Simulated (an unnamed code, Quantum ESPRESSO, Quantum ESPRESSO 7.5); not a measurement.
# 1T-SnF2, 1 layer: biaxial strain by an ASE script

Aim: band edges, gap and stiffness of 1T-SnF2, 1 layer under biaxial strain.

Main program and level: Quantum ESPRESSO 7.5; plane-wave DFT, PBE, GBRV ultrasoft pseudopotentials (geometry by the unnamed code with PAW datasets; geometry under PBE).

## (1) Starting point

The cell holds 3 atoms: 2 F and 1 Sn. Cell: a = 2.659 Å, b = 2.659 Å, c = 17.275 Å, α = 90.0°, β = 90.0°, γ = 120.0°. It derives from SnF2. Vacuum lies along c.

This sheet is a model structure: its symmetry is held, and its stability is not tested here.

## (2) Geometry from the unnamed code

A relaxation in the unnamed code fixes the structure of this slab for the runs on it.

File input.yaml:

```yaml
crystal:
  lattice:
    - [2.658653, 0.0, 0.0]
    - [-1.3293265, 2.3024610378, 0.0]
    - [0.0, 0.0, 17.2749637288]
  atoms:
    - { symbol: F, position: [0.6666666667, 0.3333333333, 0.4341543124] }
    - { symbol: Sn, position: [0.0, 0.0, 0.5] }
    - { symbol: F, position: [0.3333333333, 0.6666666667, 0.5658456876] }
kpoints:
  mp_grid: { grid: [12, 12, 1] }
hamiltonian:
  xc: pbe
scf:
  occupations: { method: fermi_dirac, width: 0.05 }
  convergence: { dr2_threshold: 1.0e-08 }
efield:
  axis: 3
  dipole_correction: true
  ramp_position: 0.97
  ramp_width: 0.04
relax:
  f_tol: 0.01
  cell: { fix: [c, alpha, beta] }
output:
  write_potential: true
  write_density: true
  volumetric_format: npy
```

Command:

```bash
> dft run input.yaml --threads 2 --pin off --max-ram 4096MiB --backend cpu --events-out ev --progress --plain --runs-dir out
```

Numbers of over 12 decimals in the logs are rounded to 6 here.

Log:

```text
Warning: relax.cell: scf.convergence.dr2_threshold = 1e-8 eV is looser than the 3e-10 eV advised for a relaxation that steers and ends on the stress (1e-10 eV for each atom of the cell: 3). What an SCF threshold leaves in a stress goes as its square root, and in the free energy as the threshold itself, and one threshold admits the most on a small cell: [figures from the program's tests cut] Set scf.convergence.dr2_threshold to 3e-10 eV or tighter. The threshold is an SCF's pass mark: one that does not reach it within its budget of iterations ends unconverged, or closes short of it on a stop that the run arms, and scf.convergence.dr2_threshold's page says what that costs each kind of run
Engine: dft, aarch64-unknown-linux-gnu
Pseudopotentials: kind: paw
Pseudopotential: F, paw, valence charge 7, recommended cutoff 420 eV (normal), F.paw
Pseudopotential: Sn, paw, valence charge 14, recommended cutoff 420 eV (normal), Sn.paw
Functional definition: PBE
  parameter kappa = 0.804
  parameter beta = 0.066725
  exchange = pbe_x(kappa = kappa, mu = beta*pi^2/3)
  correlation = pbe_c(beta = beta)
Crystal: 3 atoms, lattice volume = 105.748 Å³
Basis set: ecut = 420 eV, 2103 PW (Γ), exchange–correlation on 36×36×240 points (8 copies of the dense FFT grid, shifted against one another)
Bands: 18, of which v1, the nominal top of the filled ones, is band 14 counted from 1 (13 counted from 0)
Symmetry: 6 space group operations
k-points: 19 of 144 (time reversal used)
Non-local potential: F, projectors of the file, l = 0: 2, l = 1: 2, l = 2: 1
Non-local potential: Sn, projectors of the file, l = 0: 2, l = 1: 2, l = 2: 2, l = 3: 2
PAW form: soft (Blöchl's): semilocal exchange-correlation on the pseudo side does not see the compensation charge
PAW one-centre angular grid: F, 110 points (default); XC on 64 Gauss nodes
PAW one-centre angular grid: Sn, 590 points (default); XC on 64 Gauss nodes
Initial density: superposition of atomic densities (neutral atoms: chi_scale 0, normalization atom), corrected by the library's trained network
Initial wavefunctions: pseudopotential atomic-orbital guess
Functional: x = pbe(κ = 0.804, μ = 0.219515), c = pbe(β = 0.066725)
SCF iter   1: F=—  HF=-7629.862867 eV  |F-HF|=—  |Δ(HF+E_count)|=         —  Δρ=1.11e-2  dr2=7.23e-1  ethr=1.77e-3  p=-0.001 e·Å  D=-1.25e-3 V/Å  ΔV_dip=0.02 eV  dr2_dipole=7.78e-4  V_vac-E_F(+/−)=0.07/0.04 eV  ⟨swp⟩=11.1  Hψ=2645  notcnv=0
efield: sawtooth ramp at fractional position 0.9700 (set: `efield.ramp_position`, or a place that a band, a saddle search or an elastic batch's reference lends), width 0.0400; the density the first Hamiltonian is built on has a dipole p = -0.001 e·Å; the dipole correction subtracts the counter field D = -1.25e-3 V/Å, which shifts the + side's vacuum level by +0.02 eV against the − side's; the planar-averaged density in the ramp window peaks in size at 8.8e-5 e/Å³
preconditioner: auto → LDOS  [insulator: Δε(μ)=0.233 eV  Ē_g=21.973 eV  σ=0.050 eV  W_gap=0.82  n_scr=12 (ndim 8)  ℏωp=19.1 eV  f_vac=0.715  D(μ)=0.43/eV (n_scr^D=4)  ε∞_Penn≈1.8  β→1.0]
SCF iter   2: F=—  HF=-7629.828552 eV  |F-HF|=—  |Δ(HF+E_count)|=   3.43e-2  Δρ=1.08e-2  dr2=8.83e-2  ethr=1.77e-3  p=-0.001 e·Å  D=-1.38e-3 V/Å  ΔV_dip=0.02 eV  dr2_dipole=7.31e-7  V_vac-E_F(+/−)=1.18/1.16 eV  ⟨swp⟩=4.6  Hψ=965  notcnv=0
SCF iter   3: F=—  HF=-7629.804789 eV  |F-HF|=—  |Δ(HF+E_count)|=   2.38e-2  Δρ=2.79e-3  dr2=2.29e-2  ethr=3.15e-4  p=0.004 e·Å  D=7.70e-3 V/Å  ΔV_dip=-0.13 eV  dr2_dipole=4.29e-5  V_vac-E_F(+/−)=2.47/2.60 eV  ⟨swp⟩=4.6  Hψ=1004  notcnv=0
SCF iter   4: F=—  HF=-7629.797718 eV  |F-HF|=—  |Δ(HF+E_count)|=   7.07e-3  Δρ=6.37e-4  dr2=3.59e-3  ethr=8.18e-5  p=0.002 e·Å  D=3.79e-3 V/Å  ΔV_dip=-0.07 eV  dr2_dipole=8.00e-6  V_vac-E_F(+/−)=1.90/1.96 eV  ⟨swp⟩=3.5  Hψ=581  notcnv=0
SCF iter   5: F=—  HF=-7629.797707 eV  |F-HF|=—  |Δ(HF+E_count)|=   1.09e-5  Δρ=2.28e-4  dr2=4.64e-4  ethr=1.28e-5  p=0.001 e·Å  D=1.29e-3 V/Å  ΔV_dip=-0.02 eV  dr2_dipole=1.06e-6  V_vac-E_F(+/−)=1.58/1.60 eV  ⟨swp⟩=3.9  Hψ=636  notcnv=0
SCF iter   6: F=—  HF=-7629.798053 eV  |F-HF|=—  |Δ(HF+E_count)|=   3.46e-4  Δρ=1.65e-4  dr2=2.62e-5  ethr=1.66e-6  p=0.000 e·Å  D=6.45e-5 V/Å  ΔV_dip=-0.00 eV  dr2_dipole=2.32e-8  V_vac-E_F(+/−)=1.40/1.40 eV  ⟨swp⟩=3.7  Hψ=714  notcnv=0
SCF iter   7: F=—  HF=-7629.798074 eV  |F-HF|=—  |Δ(HF+E_count)|=   2.12e-5  Δρ=3.39e-5  dr2=7.51e-7  ethr=9.36e-8  p=-0.000 e·Å  D=-1.48e-6 V/Å  ΔV_dip=0.00 eV  dr2_dipole=3.39e-9  V_vac-E_F(+/−)=1.38/1.38 eV  ⟨swp⟩=2.6  Hψ=713  notcnv=0
SCF iter   8: F=—  HF=-7629.798075 eV  |F-HF|=—  |Δ(HF+E_count)|=   2.14e-7  Δρ=7.94e-6  dr2=2.06e-7  ethr=2.68e-9  p=-0.000 e·Å  D=-3.48e-5 V/Å  ΔV_dip=0.00 eV  dr2_dipole=7.52e-9  V_vac-E_F(+/−)=1.38/1.38 eV  ⟨swp⟩=3.3  Hψ=809  notcnv=0
SCF iter   9: F=—  HF=-7629.798075 eV  |F-HF|=—  |Δ(HF+E_count)|=   2.04e-7  Δρ=2.35e-6  dr2=1.78e-8  ethr=7.36e-10  p=-0.000 e·Å  D=-3.91e-6 V/Å  ΔV_dip=0.00 eV  dr2_dipole=9.01e-13  V_vac-E_F(+/−)=1.38/1.38 eV  ⟨swp⟩=2.8  Hψ=574  notcnv=0
SCF iter  10: F=-7629.798075 eV  HF=-7629.798075 eV  |F-HF|=4.27e-10  |Δ(HF+E_count)|=   5.98e-8  Δρ=7.46e-7  dr2=3.97e-10  ethr=3.57e-11  p=0.000 e·Å  D=7.18e-7 V/Å  ΔV_dip=-0.00 eV  dr2_dipole=1.63e-11  V_vac-E_F(+/−)=1.38/1.38 eV  ⟨swp⟩=11.4  Hψ=2760  notcnv=0
SCF 1 converged in 10 iterations: F = -7629.798075 eV  dr2 = 3.97e-10
  greatest PAW one-centre occupation: 0.999 electrons in one spin orbital (limit 2), on the Sn atom at site 1 (counted from 0), in its partial waves of l = 2
relax step   1: F+E_penalty+E_count = -7629.79807480 eV  Δ(F+E_penalty+E_count) = +0.000e0 eV  max|allowed force component| = 1.580e1 eV/Å  Δτ_max = 0.0000 Å  P = +55.219 GPa  Ω = 105.748 Å³  fix = [c, alpha, beta]  reactions: c +54.446 GPa  (10 SCF iters, accepted)
Crystal: 3 atoms, lattice volume = 111.388 Å³
Basis set: ecut = 420 eV, 2163 PW (Γ), exchange–correlation on 36×36×240 points (8 copies of the dense FFT grid, shifted against one another)
Initial density: handed on by an earlier stage of this run
Initial wavefunctions: those handed on with the density
iter 1 solved again at ethr=1.66e-3 eV; its pass at ethr=3.10e-3 eV (dr2=4.66e-1 eV) is discarded
SCF iter   1: F=—  HF=-7635.931504 eV  |F-HF|=—  |Δ(HF+E_count)|=         —  Δρ=2.35e-2  dr2=4.69e-1  ethr=1.66e-3  p=-0.000 e·Å  D=-3.32e-6 V/Å  ΔV_dip=0.00 eV  dr2_dipole=9.43e-10  V_vac-E_F(+/−)=3.29/3.29 eV  ⟨swp⟩=1.2  Hψ=2589  notcnv=0
[...]
relax step  19: F+E_penalty+E_count = -7641.64640740 eV  Δ(F+E_penalty+E_count) = -7.294e-2 eV  max|allowed force component| = 1.307e-2 eV/Å  Δτ_max = 0.0000 Å  P = +0.269 GPa  Ω = 221.076 Å³  fix = [c, alpha, beta]  reactions: c -0.020 GPa  stress off target by 4.13e-1 GPa on what of the cell is left free  SCF on the basis re-selected at this cell (its energy is not comparable with the rows above)  (7 SCF iters)
relax step  20: F+E_penalty+E_count = -7641.65067072 eV  Δ(F+E_penalty+E_count) = -4.263e-3 eV  max|allowed force component| = 5.508e-2 eV/Å  Δτ_max = 0.0551 Å  P = +0.188 GPa  Ω = 226.172 Å³  energy of the carried Pulay correction = -3.835e-3 eV  fix = [c, alpha, beta]  reactions: c +0.080 GPa  (7 SCF iters, accepted)
relax step  21: F+E_penalty+E_count = -7641.65036391 eV  Δ(F+E_penalty+E_count) = +3.068e-4 eV  max|allowed force component| = 1.631e-2 eV/Å  Δτ_max = 0.0070 Å  P = -0.036 GPa  Ω = 228.302 Å³  energy of the carried Pulay correction = -5.690e-3 eV  fix = [c, alpha, beta]  reactions: c -0.014 GPa  (8 SCF iters, accepted)
relax step  22: F+E_penalty+E_count = -7641.65063538 eV  Δ(F+E_penalty+E_count) = -2.715e-4 eV  max|allowed force component| = 2.050e-4 eV/Å  Δτ_max = 0.0036 Å  P = +0.003 GPa  Ω = 228.099 Å³  energy of the carried Pulay correction = -5.506e-3 eV  fix = [c, alpha, beta]  reactions: c +0.008 GPa  (6 SCF iters, accepted)
iter 1 solved again at ethr=7.48e-8 eV; its pass at ethr=3.10e-3 eV (dr2=2.10e-5 eV) is discarded
SCF iter   1: F=—  HF=-7641.656265 eV  |F-HF|=—  |Δ(HF+E_count)|=         —  Δρ=1.68e-4  dr2=9.37e-6  ethr=7.48e-8  p=-0.000 e·Å  D=-4.28e-6 V/Å  ΔV_dip=0.00 eV  dr2_dipole=5.36e-10  V_vac-E_F(+/−)=4.89/4.89 eV  ⟨swp⟩=3.5  Hψ=2982  notcnv=0
efield: sawtooth ramp at fractional position 0.9700 (set: `efield.ramp_position`, or a place that a band, a saddle search or an elastic batch's reference lends), width 0.0400; the density the first Hamiltonian is built on has a dipole p = -0.000 e·Å; the dipole correction subtracts the counter field D = -4.28e-6 V/Å, which shifts the + side's vacuum level by +0.00 eV against the − side's; the planar-averaged density in the ramp window peaks in size at 7.7e-8 e/Å³
preconditioner: auto → Resta (q_TF=auto, 1.923 Å⁻¹)  ε∞=1.5  [insulator: Δε(μ)=2.435 eV  Ē_g=17.715 eV  σ=0.050 eV  W_gap=1.00  n_scr=28 (ndim 8)  ℏωp=13.0 eV  f_vac=0.743  D(μ)=0.00/eV (n_scr^D=0)  ε∞_Penn≈1.5  vacuum switching on, ρ_ref=2.3e-2 e/Å³]
SCF iter   2: F=—  HF=-7641.656480 eV  |F-HF|=—  |Δ(HF+E_count)|=   2.15e-4  Δρ=7.38e-5  dr2=3.96e-6  ethr=3.35e-8  p=0.000 e·Å  D=5.71e-6 V/Å  ΔV_dip=-0.00 eV  dr2_dipole=6.46e-10  V_vac-E_F(+/−)=4.89/4.89 eV  ⟨swp⟩=2.0  Hψ=608  notcnv=0
SCF iter   3: F=—  HF=-7641.656554 eV  |F-HF|=—  |Δ(HF+E_count)|=   7.37e-5  Δρ=4.16e-5  dr2=7.46e-7  ethr=1.41e-8  p=-0.000 e·Å  D=-5.81e-6 V/Å  ΔV_dip=0.00 eV  dr2_dipole=9.04e-10  V_vac-E_F(+/−)=4.89/4.89 eV  ⟨swp⟩=2.0  Hψ=461  notcnv=0
SCF iter   4: F=—  HF=-7641.656589 eV  |F-HF|=—  |Δ(HF+E_count)|=   3.52e-5  Δρ=3.68e-6  dr2=1.85e-8  ethr=2.66e-9  p=0.000 e·Å  D=6.85e-6 V/Å  ΔV_dip=-0.00 eV  dr2_dipole=9.89e-10  V_vac-E_F(+/−)=4.89/4.89 eV  ⟨swp⟩=2.0  Hψ=628  notcnv=0
SCF iter   5: F=—  HF=-7641.656589 eV  |F-HF|=—  |Δ(HF+E_count)|=   3.30e-7  Δρ=2.59e-6  dr2=1.44e-8  ethr=3.57e-11  p=-0.000 e·Å  D=-6.43e-6 V/Å  ΔV_dip=0.00 eV  dr2_dipole=1.09e-9  V_vac-E_F(+/−)=4.89/4.89 eV  ⟨swp⟩=11.8  Hψ=2486  notcnv=0
SCF iter   6: F=-7641.656590 eV  HF=-7641.656590 eV  |F-HF|=6.40e-10  |Δ(HF+E_count)|=   1.63e-7  Δρ=1.78e-7  dr2=4.38e-11  ethr=3.57e-11  p=0.000 e·Å  D=4.15e-7 V/Å  ΔV_dip=-0.00 eV  dr2_dipole=5.85e-14  V_vac-E_F(+/−)=4.89/4.89 eV  ⟨swp⟩=7.6  Hψ=2281  notcnv=0
SCF 23 converged in 6 iterations: F = -7641.656590 eV  dr2 = 4.38e-11
relax step  23: F+E_penalty+E_count = -7641.65658954 eV  Δ(F+E_penalty+E_count) = -5.954e-3 eV  max|allowed force component| = 8.402e-5 eV/Å  Δτ_max = 0.0000 Å  P = +0.014 GPa  Ω = 228.099 Å³  fix = [c, alpha, beta]  reactions: c -0.001 GPa  stress off target by 2.21e-2 GPa on what of the cell is left free  SCF on the basis re-selected at this cell (its energy is not comparable with the rows above)  (6 SCF iters)
basis re-selected at this cell: Δ(F+E_penalty+E_count) = -5.954e-3 eV, ΔP = +0.011 GPa vs the last step (what re-selecting the basis moved, of the pressure what is left beyond the Pulay correction that the steps carried, after the strain that the cell walked since its last selection, with what the two solves' SCF thresholds leave and, on support functions, any second-order correction that the steps lacked; it is no m [...]
WARN: The output density's exchange-correlation potential varies sharply where the density is thin. Do not read a vacuum level from v_tot or v_xc, or from such a field of the output density. On a cell that repeats whose density bears no net charge and no dipole along the vacuum's axis use v_es (v_loc + v_h of the components); under efield.dipole_correction with no amplitude use v_es + v_field, which holds any externa [...]
SCF converged after 6 iterations
Free energy (F): -7641.656590 eV
Harris-Foulkes:  -7641.656590 eV  (|F-HF|=6.40e-10)
Internal energy: -7641.656590 eV  (E = F + TS)
E sigma→0 (E₀):  -7641.656590 eV
Fermi energy:    -2.284743 eV
Dipole field:    D = 0.000000 V/Å  (p = 0.000000 e·Å, saw-weighted, corrected)
Work function:   Φ+ = 4.8899 eV   Φ− = 4.8900 eV
Levels:          The Fermi level and band energies are counted from a zero that moves with the ramp; work functions are not
--- Per-component energies (eV) ---
  E_band       = -438.875407
  E_kinetic    = 595.257558
  E_local      = -12897.909342  (includes V_loc(G=0)·N_el)
  E_nonlocal   = 113.158322
  E_hartree    = 6263.928512
  E_xc         = -543.097866
  E_vxc        = -300.860347  (∫ρ·V_xc dr)
  E_paw        = -4530.481142  (= ΣΔE_a)
  E_vpaw       = -476.382267  (= ΣTr[D̂ρ^β])
  E_aug_tail   = 0.004074  (compensation charges beyond the density's cutoff)
  E_efield     = 0.000000  (sawtooth field / dipole correction)
  E_vefield    = -0.000001  (∫n·V_field dr)
  E_ewald      = 3357.483296
  E_smearing   = -0.000000  (= −TS)
  E_closure    = -0.000000  (closes the sum)
  Σ components = -7641.656590   (vs F -7641.656590, Δ=0.00e0)
--- Forces (eV/Å), atoms counted from 1 ---
  atom   1  F      0.00000000    -0.00000000     0.00008249
  atom   2  Sn    -0.00000000     0.00000000     0.00000156
  atom   3  F     -0.00000000     0.00000000    -0.00008401
  max |Σ_I F_I| component: 3.39e-8 eV/Å
--- Stress (GPa, compression-positive) ---
        0.022085       0.000000      -0.000000
        0.000000       0.022085       0.000000
       -0.000000       0.000000      -0.001095
  P = ⅓ Tr σ = 0.0144 GPa (0.144 kbar)
--- Band table (eV; the first three rows and the last of 19) ---
  k-point 0: bands = [... 10 lower, -6.9840, -6.9840, -6.4525, -5.5793, -1.0984, 2.1929, 2.7140, 2.8843]
  k-point 1: bands = [... 10 lower, -6.8787, -6.8591, -6.4167, -5.4365, -1.0024, 2.1859, 2.6953, 2.8020]
  k-point 2: bands = [... 10 lower, -6.8097, -6.7544, -6.3598, -5.0723, -0.7401, 1.8824, 2.7221, 3.0468]
  k-point 18: bands = [... 10 lower, -7.1506, -6.3413, -6.3413, -3.5334, 0.8919, 1.7231, 1.7231, 5.5454]
--- Relaxed structure (19 steps of the walk, 19 accepted, 4 SCFs on fresh bases) ---
  F+E_penalty+E_count = -7641.65658954 eV   max|allowed force component| = 8.402e-5 eV/Å   (the final SCF, on the basis selected at the relaxed cell)
  cell:  # Å, volume = 228.0986 Å³
    - [3.904698, 0, 0]
    - [-1.952349, 3.381568, 0]
    - [0, 0, 17.2749637288]
  atoms:
    - { symbol: F, position: [0.666667, 0.333333, 0.444494] }
    - { symbol: Sn, position: [0, 0, 0.500000] }
    - { symbol: F, position: [0.333333, 0.666667, 0.555506] }
```

Run time: 48 s. Hardware: 2 threads of Arm Neoverse V2, shared host; peak memory 0.43 GiB; 94 s of CPU time.

The steps of the relaxation (22 of 23):

| step | energy less that of the first step (eV) | largest force component (eV/Å) | pressure (GPa) | volume (Å³) |
| --- | --- | --- | --- | --- |
| 1 | 0.0000 | 15.7978 | 55.22 | 105.75 |
| 2 | -5.9831 | 8.2371 | 29.43 | 111.39 |
| 3 | -8.6698 | 2.6344 | 13.50 | 116.80 |
| 4 | -9.5661 | 1.0443 | 6.58 | 127.88 |
| 5 | -9.9549 | 0.1881 | 1.75 | 139.46 |
| 6 | -10.0006 | 0.0474 | -1.10 | 148.17 |
| 7 | -10.0060 | 0.0001 | -0.53 | 146.46 |
| 8* | -10.5589 | 0.0125 | 3.67 | 146.46 |
| 9 | -10.9172 | 0.0572 | 2.67 | 159.17 |
| 10 | -11.1597 | 0.1893 | 1.30 | 172.13 |
| 11 | -11.2754 | 0.2007 | -0.09 | 185.54 |
| 13 | -11.2851 | 0.0252 | -0.12 | 190.30 |
| 14 | -11.2846 | 0.0003 | -0.22 | 190.63 |
| 15* | -11.5868 | 0.0018 | 1.53 | 190.63 |
| 16 | -11.7328 | 0.0071 | 0.90 | 204.77 |
| 17 | -11.7777 | 0.0274 | 0.02 | 219.34 |
| 18 | -11.7754 | 0.0086 | -0.06 | 221.08 |
| 19* | -11.8483 | 0.0131 | 0.27 | 221.08 |
| 20 | -11.8526 | 0.0551 | 0.19 | 226.17 |
| 21 | -11.8523 | 0.0163 | -0.04 | 228.30 |
| 22 | -11.8526 | 0.0002 | 0.00 | 228.10 |
| 23* | -11.8585 | 0.0001 | 0.01 | 228.10 |

Relaxation steps marked * repeat the geometry before them on a plane-wave basis chosen anew for their cell, so energy and pressure can jump there. Other such steps can lie between the rows shown.

Forces are held to the 6 operations that the run works with; a distortion that breaks them can't arise in this run.

| cell as run | before | after | change |
| --- | --- | --- | --- |
| a (Å) | 2.659 | 3.905 | +46.9 % |
| b (Å) | 2.659 | 3.905 | +46.9 % |

The atoms that moved most (Å, along periodic axes as changes of fractional coordinates times the final cell, across vacuum about the mean position):

| atom | dx | dy | dz | length |
| --- | --- | --- | --- | --- |
| F1 | 0.000 | 0.000 | 0.179 | 0.179 |
| F3 | 0.000 | 0.000 | -0.179 | 0.179 |

The relaxed structure:

```xyz
3
Lattice="3.9047 0.0000 0.0000 -1.9523 3.3816 0.0000 0.0000 0.0000 17.2750" Properties=species:S:1:pos:R:3
F     1.9523    1.1272    7.6786
Sn    0.0000    0.0000    8.6375
F     0.0000    2.2544    9.5963
```

Numbers from this step:

```
free energy                                                      : -7641.6566 eV
Fermi energy                                                     : -2.285 eV
gap by band count                                                : 2.435 eV
symmetry operations                                              : 6
dipole along the normal                                          : 1.39e-7 e·Å
vacuum level at the upper face over a Fermi level inside the gap : 4.890 eV
vacuum level at the lower face over a Fermi level inside the gap : 4.890 eV
```

[end of part 1 of 2]

[Logs are printed without paths, hosts, clocks, repeated set-up lines and the standing remarks that a program may print on its own settings, such as how far it seeks lower states.]

[Hosts, paths, dates, database ids (printed as entryN), source tags and the programs' standing remarks are cut or masked in the printed files.]

[Maps of the electrostatic potential energy from the unnamed code leave out the sawtooth potential of an applied field or a dipole correction, so their vacuum need not be flat; planar profiles and work functions include it.]
